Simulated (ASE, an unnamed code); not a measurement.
# A ladder of settings on Al(100) slab with OH (106 atoms), part 2 of 2

Aim: see how far forces and energy of Al(100) slab with OH (106 atoms) move when the settings change, and what each change costs. A setting counts as converged where the r.m.s. difference of forces stays under 1 % of the r.m.s. force.

unnamed code; Kohn-Sham DFT, PBE+D3(BJ), PAW (set soft_2), plane waves.

The cell: 96 Al, 5 O and 5 H. Beside vacuum, support functions can miss their usual error bounds without a warning.

So far. Step 10 (Functional r2SCAN+D3(BJ) (500 eV)): Forces differ from the reference by 79 meV/Å r.m.s., 20 % of their size. It took 2.6 min and 9 cycles; the reference's time can't be set against it, since the two runs asked for unlike analyses. Step 11 (A changed input): The fault in the input: a keyword of another program (scf.conv_thr = 60). The fix is to take the foreign keyword out.

## (12) Changed: scf.initial_density.chi_scale = 0.3

Changed here: scf.initial_density.chi_scale = 0.3.

input.yaml

```yaml
crystal:
  lattice:
    - [11.45513, 0.0, 0.0]
    - [0.0, 11.45513, 0.0]
    - [0.0, 0.0, 24.527]
  atoms:
    [... the 106 atom lines of step 2 ...]
kpoints:
  mp_grid: { grid: [2, 2, 1] }
hamiltonian:
  xc: pbe
  dispersion: d3bj
scf:
  occupations: { method: methfessel_paxton, width: 0.15 }
  initial_density: { chi_scale: 0.3 }
output:
  forces: true
  populations: true
  dos:
    method: { smearing: { sigma: 0.08 } }
    de: 0.1
    projected:
      site_lists:
        Al: [Al]
        H: [H]
        O: [O]
        OH_adsorbates: [96, 97, 98, 99, 100, 101, 102, 103, 104, 105]
  eigenvalues: true
```

The run is started by

```
dft run input.yaml --threads 4 --pin off --max-ram 15872MiB --backend cpu --events-out ev --progress --plain --runs-dir out
```

Run time: 5 min. Hardware: 4 threads of Intel Xeon Platinum 8559C (Emerald Rapids), shared host; peak memory 10 GiB; 20 min of CPU time.

Forces differ from the reference by 0.009 meV/Å r.m.s., 0.0023 % of their size, well within a tolerance of 1 %. It took 5 min and 23 cycles; the reference's time can't be set against it, since the two runs asked for unlike analyses.

## (13) What each setting buys

Differences are against the plane-wave reference (Kohn-Sham DFT, PBE+D3(BJ), PAW (set soft_2), plane waves), whose r.m.s. force component is 0.403 eV/Å. Energies are set beside the reference only for runs with its functional, potentials and electron count. Times are for 4 threads of Intel Xeon Platinum 8559C (Emerald Rapids), shared host. The reference's time includes the DOS and grids, which some other runs skip.

| run | Δ force, r.m.s. (meV/Å) | share of r.m.s. force (%) | Δ energy (meV/atom) | cycles | time | host memory (GiB) |
| --- | --- | --- | --- | --- | --- | --- |
| reference | - | - | - | 10 | 84 s | 10 |
| isolated slab (cell lengthened by the program) | 5.67 | 1.41 | 0.832 | 10 | 3.2 min | 12 |
| support functions low | 5.07 | 1.26 | -1.19 | 13 | 1.7 min | 6.0 |
| cutoff 300 eV | 17.5 | 4.35 | 45.8 | 10 | 46 s | 10 |
| cutoff 600 eV | 3.20 | 0.792 | -0.909 | 10 | 2.2 min | 11 |
| support functions medium | 4.95 | 1.23 | -1.19 | 15 | 1.9 min | 6.2 |
| accuracy high | 0.003 | 7.0e-4 | 0 | 10 | 80 s | 10 |
| functional LDA (no dispersion) | 101 | 25.1 | - | 10 | 78 s | 10.0 |
| functional r2SCAN+D3(BJ) (500 eV) | 79.0 | 19.6 | - | 9 | 2.6 min | 12 |
| scf.initial_density.chi_scale = 0.3 | 0.009 | 0.0023 | 0 | 23 | 5 min | 10 |

## (14) The reference in detail

With the settings judged, the reference run is read for its physics.

Neighbours are counted within 3.33 Å (Al-Al), 2.33 Å (Al-O), 1.21 Å (H-O).

Length of the force by element and coordination:

| element | coordination | atoms | mean length of the force (eV/Å) | spread | least | most |
| --- | --- | --- | --- | --- | --- | --- |
| Al | all | 96 | 0.333 | 0.250 | 0.0538 | 1.52 |
| Al | 8 | 24 | 0.215 | 0.118 | 0.0595 | 0.495 |
| Al | 9 | 8 | 1.01 | 0.305 | 0.600 | 1.52 |
| Al | 12 | 64 | 0.292 | 0.111 | 0.0538 | 0.539 |
| H | all | 5 | 1.46 | 0.757 | 0.852 | 2.77 |
| O | all | 5 | 1.70 | 1.20 | 0.417 | 3.86 |
| O | 2 | 2 | 2.14 | 1.72 | 0.417 | 3.86 |
| O | 3 | 3 | 1.40 | 0.449 | 1.05 | 2.03 |

Löwdin charges by element and coordination (they lack the spilled electrons, 0.043 e an atom on average):

| element | coordination | atoms | mean charge (e) | spread | least | most |
| --- | --- | --- | --- | --- | --- | --- |
| Al | all | 96 | 0.0651 | 0.0856 | -0.0137 | 0.442 |
| Al | 8 | 24 | 0.0436 | 0.0266 | -0.0064 | 0.124 |
| Al | 9 | 8 | 0.338 | 0.0588 | 0.261 | 0.442 |
| Al | 12 | 64 | 0.0392 | 0.0127 | -0.0137 | 0.0553 |
| H | all | 5 | 0.416 | 0.0062 | 0.405 | 0.422 |
| O | all | 5 | -0.751 | 0.0034 | -0.757 | -0.748 |
| O | 2 | 2 | -0.755 | 0.0023 | -0.757 | -0.752 |
| O | 3 | 3 | -0.749 | 0.0014 | -0.751 | -0.748 |

By region:

| region | atoms | mean length of the force (eV/Å) |
| --- | --- | --- |
| slab | 96 | 0.333 |
| OH adsorbates | 10 | 1.58 |

States in the cell by windows of 0.5 eV, zero at the Fermi level; the larger projections on atomic orbitals stand beside the total:

| from (eV) | to (eV) | total | Al p | Al s | OH adsorbates | O p |
| --- | --- | --- | --- | --- | --- | --- |
| -10 | -9.5 | 5.1 | 2.4 | 2.4 | 0.3 | 0.2 |
| -9.5 | -9 | 7.8 | 3.8 | 2.8 | 1.2 | 1.0 |
| -9 | -8.5 | 9.6 | 4.9 | 3.2 | 1.5 | 1.2 |
| -8.5 | -8 | 7.4 | 4.3 | 2.5 | 0.6 | 0.5 |
| -8 | -7.5 | 12.6 | 7.4 | 4.2 | 1.0 | 0.9 |
| -7.5 | -7 | 13.3 | 7.6 | 4.0 | 1.6 | 1.5 |
| -7 | -6.5 | 10.4 | 5.2 | 2.7 | 2.6 | 2.5 |
| -6.5 | -6 | 16.8 | 10.3 | 5.1 | 1.2 | 1.2 |
| -6 | -5.5 | 10.6 | 6.3 | 3.0 | 1.2 | 1.2 |
| -5.5 | -5 | 19.9 | 12.5 | 5.9 | 1.3 | 1.3 |
| -5 | -4.5 | 13.9 | 7.5 | 3.8 | 2.5 | 2.5 |
| -4.5 | -4 | 15.2 | 8.5 | 4.4 | 2.2 | 2.1 |
| -4 | -3.5 | 19.2 | 12.3 | 5.0 | 1.8 | 1.7 |
| -3.5 | -3 | 18.1 | 10.9 | 5.3 | 1.6 | 1.5 |
| -3 | -2.5 | 18.9 | 11.5 | 6.3 | 0.8 | 0.7 |
| -2.5 | -2 | 22.5 | 15.6 | 5.9 | 0.5 | 0.5 |
| -2 | -1.5 | 13.5 | 9.1 | 3.8 | 0.4 | 0.3 |
| -1.5 | -1 | 16.5 | 11.3 | 4.6 | 0.2 | 0.2 |
| -1 | -0.5 | 28.8 | 19.6 | 7.9 | 0.3 | 0.3 |
| -0.5 | 0 | 19.9 | 13.9 | 5.0 | 0.3 | 0.2 |
| 0 | 0.5 | 14.2 | 10.1 | 3.3 | 0.2 | 0.1 |
| 0.5 | 1 | 26.7 | 17.6 | 7.1 | 0.2 | 0.2 |
| 1 | 1.5 | 22.7 | 13.6 | 7.2 | 0.3 | 0.2 |
| 1.5 | 2 | 19.5 | 12.1 | 5.5 | 0.4 | 0.1 |
| 2 | 2.5 | 30.1 | 19.1 | 7.3 | 0.5 | 0.2 |
| 2.5 | 3 | 20.5 | 13.1 | 3.3 | 0.8 | 0.2 |

The curve was stored every 0.10 eV, coarse against its broadening of 0.08 eV, so these counts are rough.

Between -23 and -10 eV lie 21 more states.

The levels nearest the highest filled one (over half full), pooled over k-points and spins:

| level less the highest filled one (eV) | occupation |
| --- | --- |
| -0.054 | 1.59 |
| -0.0433 | 1.49 |
| -0.0337 | 1.39 |
| -0.0303 | 1.35 |
| -0.0251 | 1.3 |
| 0 | 1.02 |
| 0.0141 | 0.864 |
| 0.0349 | 0.639 |
| 0.0377 | 0.61 |
| 0.0452 | 0.534 |
| 0.0549 | 0.443 |
| 0.0554 | 0.438 |

Planar average of the electrostatic potential energy along the normal, with the Fermi level as zero, after a running mean with a triangular window 4 Å wide at its base:

| height (Å) | potential energy (eV) |
| --- | --- |
| 0.0 | 3.88 |
| 0.7 | 3.94 |
| 1.4 | 4.01 |
| 2.0 | 4.06 |
| 2.7 | 4.06 |
| 3.5 | 3.65 |
| 4.2 | 2.31 |
| 4.9 | 0.02 |
| 5.6 | -2.39 |
| 6.3 | -3.95 |
| 6.9 | -4.50 |
| 7.6 | -4.54 |
| 8.3 | -4.50 |
| 9.0 | -4.47 |
| 9.8 | -4.50 |
| 10.5 | -4.52 |
| 11.2 | -4.53 |
| 11.9 | -4.53 |
| 12.5 | -4.51 |
| 13.2 | -4.50 |
| 13.9 | -4.50 |
| 14.6 | -4.51 |
| 15.4 | -4.49 |
| 16.1 | -4.06 |
| 16.8 | -2.76 |
| 17.4 | -0.74 |
| 18.1 | 1.25 |
| 18.8 | 2.54 |
| 19.5 | 3.15 |
| 20.2 | 3.40 |
| 20.8 | 3.51 |
| 21.7 | 3.60 |
| 22.3 | 3.67 |
| 23.0 | 3.73 |
| 23.7 | 3.80 |
| 24.4 | 3.87 |

Valence density in the ca plane at fractional y = 0.127, with atoms of Al and O and H within 0.2 Å of it. It is the smooth field of the valence electrons, not physical close to the nuclei.

Ten steps, logarithmic in the rise over the least value, from '0' (0.0 e/Å³) to '9' (6.3 e/Å³), each cell a mean:
```
33333222233333333223332211000000000000000000
23222222322233222223222221000000000000000000
22222222221123222222211221000000000000000000
23222222221223222222212221000000000000000000
33222223332333222223333221000000000000000000
32233333333332222222332211000000000000000000
33333333333332222223333211000000000000000000
23322223322232222223222221000000000000000000
22222223211222222222111221100000000000000000
23222223221232222232212333221000000000000000
33222223333332222233234677642000000000000000
32233333333332223333235899752000000000000000
33333223333333223333335798631000000000000000
23322223322233222233223555310000000000000000
22222222211122222222111222100000000000000000
23222222221233222222222221000000000000000000
33222222333333222223333211000000000000000000
22223322233333333322332210000000000000000000
33222222333333333323332211000000000000000000
23322223322233222233222221000000000000000000
22322222211223222222112221000000000000000000
23322223221232222222222221000000000000000000
33332223332333222223333211000000000000000000
33333332223323333323332210000000000000000000
```
Columns run along c (16.0 Å, from fractional 0.35 to 1.00 of the cell), rows up along a (11.5 Å). Atoms in or near the plane, at fractional coordinates: Al at (0.49, 0.13), Al at (0.66, 0.13), Al at (0.49, 0.38), Al at (0.66, 0.38), Al at (0.49, 0.63), Al at (0.66, 0.62), Al at (0.50, 0.87), Al at (0.66, 0.88), O at (0.71, 0.50), H at (0.74, 0.54).

Electrostatic potential energy in the ca plane at fractional y = 0.127, with atoms of Al and O and H within 0.2 Å of it. With pseudopotentials it is smooth inside the atoms' cores, unlike the true potential.

Ten even steps from '0' (-16 eV) to '9' (6 eV), each cell a mean:
```
68887788766678878887656789999999999999999999
15788887411147888874111379999999999999999999
12789986125306899861253058999999999999999999
03789986114216899861131168999999999999999999
46888888521257888886323589999999999999999999
78887788877788888888777899999999999999999999
67888888765688888887656899999999999999999999
14788886311147888873111478999999999999999999
21689985035217899850352168889999999999999999
12789985123127899861231267778899999999999999
46888887522368888875212322116899999999999999
78887788877788878888665000026899999999999999
67887888765678888887543000488999999999999999
14788887311137888872010246899999999999999999
12789986135316899850352168999999999999999999
03789986113116899861121268999999999999999999
36888888532368888886334689999999999999999999
88887888877788877888878899999999999999999999
68888888765678877887656799999999999999999999
14788887311147888873111479999999999999999999
21689985035216899850352168999999999999999999
12689986113127899861131268999999999999999999
26788887632368888875323689999999999999999999
78887788877788877888777899999999999999999999
```
Columns run along c (16.0 Å, from fractional 0.35 to 1.00 of the cell; values clipped at the 3rd and 97th percentile), rows up along a (11.5 Å). Atoms in or near the plane, at fractional coordinates: Al at (0.49, 0.13), Al at (0.66, 0.13), Al at (0.49, 0.38), Al at (0.66, 0.38), Al at (0.49, 0.63), Al at (0.66, 0.62), Al at (0.50, 0.87), Al at (0.66, 0.88), O at (0.71, 0.50), H at (0.74, 0.54).

Forces differ by site in this geometry: Al atoms with 9 neighbours bear 1.0 eV/Å on average, against 0.29 eV/Å for those with 12. Mean Löwdin charges: Al +0.07, H +0.42, O -0.75 e (they miss 1.4 % of the electrons, so they add up to more than the cell's charge). Within 0.4 eV of the Fermi level the largest share is Al p (72 % of the projected weight). The potential slopes across the vacuum by 0.097 eV/Å: the slab bears a dipole, and with periodic images along the normal there is no flat vacuum level to read.

## (15) Distances and neighbours

These statistics describe the geometry on which the runs were made.

Normalised to the volume that the atoms fill. Pair distribution functions g(r), in bins of 0.2 Å:

| r (Å) | total | Al-Al | Al-H | Al-O | H-H | H-O | O-O |
| --- | --- | --- | --- | --- | --- | --- | --- |
| 0.90 | 0.74 | 0.00 | 0.00 | 0.00 | 0.00 | 166.50 | 0.00 |
| 1.10 | 0.00 | 0.00 | 0.00 | 0.00 | 0.00 | 0.00 | 0.00 |
| 1.30 | 0.00 | 0.00 | 0.00 | 0.00 | 0.00 | 0.00 | 0.00 |
| 1.50 | 0.00 | 0.00 | 0.00 | 0.00 | 0.00 | 0.00 | 0.00 |
| 1.70 | 0.00 | 0.00 | 0.00 | 0.00 | 0.00 | 0.00 | 0.00 |
| 1.90 | 0.31 | 0.00 | 0.00 | 3.63 | 0.00 | 0.00 | 0.00 |
| 2.10 | 0.00 | 0.00 | 0.00 | 0.00 | 0.00 | 0.00 | 0.00 |
| 2.30 | 0.08 | 0.00 | 0.92 | 0.00 | 0.00 | 0.00 | 0.00 |
| 2.50 | 0.02 | 0.00 | 0.00 | 0.00 | 0.00 | 4.58 | 0.00 |
| 2.70 | 0.69 | 0.65 | 0.64 | 0.84 | 7.90 | 4.25 | 0.00 |
| 2.90 | 8.06 | 9.65 | 0.40 | 0.00 | 14.45 | 3.81 | 22.30 |
| 3.10 | 0.03 | 0.00 | 0.33 | 0.00 | 0.00 | 0.00 | 0.00 |
| 3.30 | 0.12 | 0.00 | 0.30 | 0.70 | 0.00 | 8.32 | 0.00 |
| 3.50 | 0.24 | 0.00 | 0.65 | 1.96 | 0.00 | 2.52 | 0.00 |
| 3.70 | 0.06 | 0.00 | 0.23 | 0.23 | 4.62 | 0.00 | 4.50 |
| 3.90 | 0.32 | 0.31 | 0.43 | 0.20 | 0.00 | 2.08 | 0.00 |
| 4.10 | 1.92 | 2.26 | 0.28 | 0.20 | 3.57 | 1.88 | 3.48 |
| 4.30 | 0.09 | 0.00 | 0.60 | 0.43 | 0.00 | 0.00 | 0.00 |
| 4.50 | 0.16 | 0.00 | 0.32 | 1.54 | 0.00 | 0.00 | 0.00 |
| 4.70 | 0.06 | 0.00 | 0.28 | 0.21 | 0.00 | 2.78 | 0.00 |
| 4.90 | 4.19 | 5.07 | 0.33 | 0.00 | 0.00 | 0.00 | 0.00 |
| 5.10 | 0.88 | 0.93 | 0.92 | 0.24 | 2.31 | 0.00 | 2.31 |
| 5.30 | 0.15 | 0.00 | 0.39 | 1.29 | 0.00 | 1.11 | 0.00 |
| 5.50 | 0.12 | 0.00 | 0.63 | 0.58 | 1.99 | 1.99 | 2.02 |
| 5.70 | 1.86 | 2.16 | 0.49 | 0.29 | 3.67 | 0.94 | 3.71 |
| 5.90 | 0.12 | 0.09 | 0.27 | 0.13 | 0.00 | 1.76 | 0.00 |
| 6.10 | 0.21 | 0.00 | 0.60 | 1.61 | 1.59 | 2.44 | 1.59 |
| 6.30 | 1.54 | 1.78 | 0.44 | 0.44 | 0.00 | 0.74 | 0.00 |

Bonds by pair of elements; cutoffs follow the first minimum of g(r), held within bounds set by covalent radii, and pairs that aren't listed don't count as bonded:

| pair A-B | cutoff (Å) | bonds | mean length (Å) | spread (Å) | shortest (Å) | B about A | A about B |
| --- | --- | --- | --- | --- | --- | --- | --- |
| Al-Al | 3.33 | 512 | 2.86 | 0.041 | 2.73 | 10.7 | 10.7 |
| Al-O | 2.33 | 8 | 1.87 | 0.032 | 1.82 | 0.083 | 1.6 |
| H-O | 1.21 | 5 | 0.956 | 0.023 | 0.926 | 1 | 1 |

How many atoms have how many bonded neighbours:

| element | mean | 1 | 2 | 3 | 8 | 9 | 12 |
| --- | --- | --- | --- | --- | --- | --- | --- |
| Al | 10.8 | 0 | 0 | 0 | 24 | 8 | 64 |
| H | 1 | 5 | 0 | 0 | 0 | 0 | 0 |
| O | 2.6 | 0 | 2 | 3 | 0 | 0 | 0 |

With the cutoffs above, 67 % of Al atoms have 12, all H atoms have 1 and 60 % of O atoms have 3 bonded neighbours.

The surroundings of Al54, which has 9 bonded neighbours where the commonest count for Al is 12, nearest first, numbered as they follow in the input and with coordinates relative to it.

| atom | x | y | z | distance (Å) | bonds | Löwdin charge (e) | Fx | Fy | Fz (eV/Å) |
| --- | --- | --- | --- | --- | --- | --- | --- | --- | --- |
| Al54 | 0.00 | 0.00 | 0.00 | 0.00 | 9 | 0.26 | 0.80 | -0.19 | -0.86 |
| O97 | -1.43 | -0.09 | 1.23 | 1.89 | 3 | -0.75 | 0.87 | -0.34 | 0.49 |
| H98 | -1.01 | 0.15 | 2.06 | 2.30 | 1 | 0.41 | -0.46 | 0.32 | 0.69 |
| Al30 | -2.79 | -0.07 | 0.02 | 2.79 | 9 | 0.33 | -1.19 | 0.21 | -0.75 |
| Al60 | 0.00 | 2.81 | 0.01 | 2.81 | 9 | 0.27 | 0.55 | 0.06 | -0.58 |
| Al59 | -1.46 | 1.38 | -1.98 | 2.82 | 12 | -0.01 | 0.10 | -0.01 | -0.26 |
| Al83 | 1.46 | 1.39 | -2.02 | 2.85 | 12 | 0.04 | -0.10 | -0.08 | -0.17 |
| Al78 | 2.87 | -0.04 | 0.06 | 2.87 | 8 | 0.12 | -0.05 | -0.01 | -0.16 |
| Al77 | 1.41 | -1.54 | -1.99 | 2.88 | 12 | 0.05 | 0.18 | 0.35 | -0.19 |
| Al53 | -1.43 | -1.50 | -2.02 | 2.90 | 12 | 0.00 | 0.09 | 0.09 | 0.07 |
| Al72 | 0.04 | -2.91 | 0.03 | 2.91 | 9 | 0.30 | 0.28 | -0.34 | -0.79 |
| O105 | -1.47 | 2.82 | 1.22 | 3.41 | 3 | -0.75 | 0.96 | -0.30 | 0.49 |
| H102 | -1.02 | -2.63 | 2.00 | 3.46 | 1 | 0.42 | 0.35 | 1.03 | 2.55 |
| O101 | -1.42 | -2.94 | 1.23 | 3.49 | 3 | -0.75 | -0.39 | -1.12 | -1.65 |

The column of bonds counts only the pairs Al-Al within 3.33 Å, Al-O within 2.33 Å, H-O within 1.21 Å; other neighbours, such as metal atoms beside each other in a compound, aren't counted, and periodic images can show an atom twice.

## (16) Results

* free energy per atom: -514.4396 eV/atom
* r.m.s. force component: 0.4035 eV/Å
* wall time of the 10 DFT runs: 22 min

In words: Tightening the reference moves its forces by 0.79 % with a cutoff of 600 eV, 1.4 % with cutting off the images along the normal and 7.0e-4 % with the preset high at the same cutoff, so it isn't converged in the treatment of images. No finished run tests a denser k-mesh on its own, so convergence there is open, and in a cell without a clear gap sampling can be the largest error. Of the other numerical variants, scf.initial_density.chi_scale = 0.3 (0.0023 %) stays within 1 % of the reference; support functions medium (1.2 %), support functions low (1.3 %) and cutoff 300 eV (4.3 %) lie over 1 %. Among the changes of functional, dispersion, potentials or spin set against this reference, functional LDA (no dispersion) moves the forces most, by 101 meV/Å r.m.s. (25 %). At 106 atoms the fastest of the runs at a preset level, support functions low, takes roughly 1.2 times the time of plane waves (whose run also made extra analyses, so the like-for-like ratio is larger), in 13 SCF cycles against 10. Differences between support functions and plane waves include what basis error the plane-wave run still has.

In the run with isolated slab (cell lengthened by the program): the potential stands 3.26 eV above the Fermi level over the upper face and 4.30 eV under the lower one: the slab bears a dipole, and each value reads the work function of its face. In the reference run: 19 levels are partly filled, by over 2 % (on the run's k-points): no clear gap opens at this level. Levels of broken or missing bonds inside a gap of the host would look the same. Forces differ by site in this geometry: Al atoms with 9 neighbours bear 1.0 eV/Å on average, against 0.29 eV/Å for those with 12. With the cutoffs above, 67 % of Al atoms have 12, all H atoms have 1 and 60 % of O atoms have 3 bonded neighbours.

What to keep in mind: The geometry was built by rule, was displaced at random and isn't relaxed at this level: its force components are 0.40 eV/Å r.m.s. The slab bears a dipole and has periodic images along its normal, so a spurious field crosses the vacuum.

[Logs are printed without paths, hosts, clocks, repeated set-up lines and the standing remarks that a program may print on its own settings, such as how far it seeks lower states.]

[Hosts, paths, dates, database ids (printed as entryN), source tags and the programs' standing remarks are cut or masked in the printed files.]
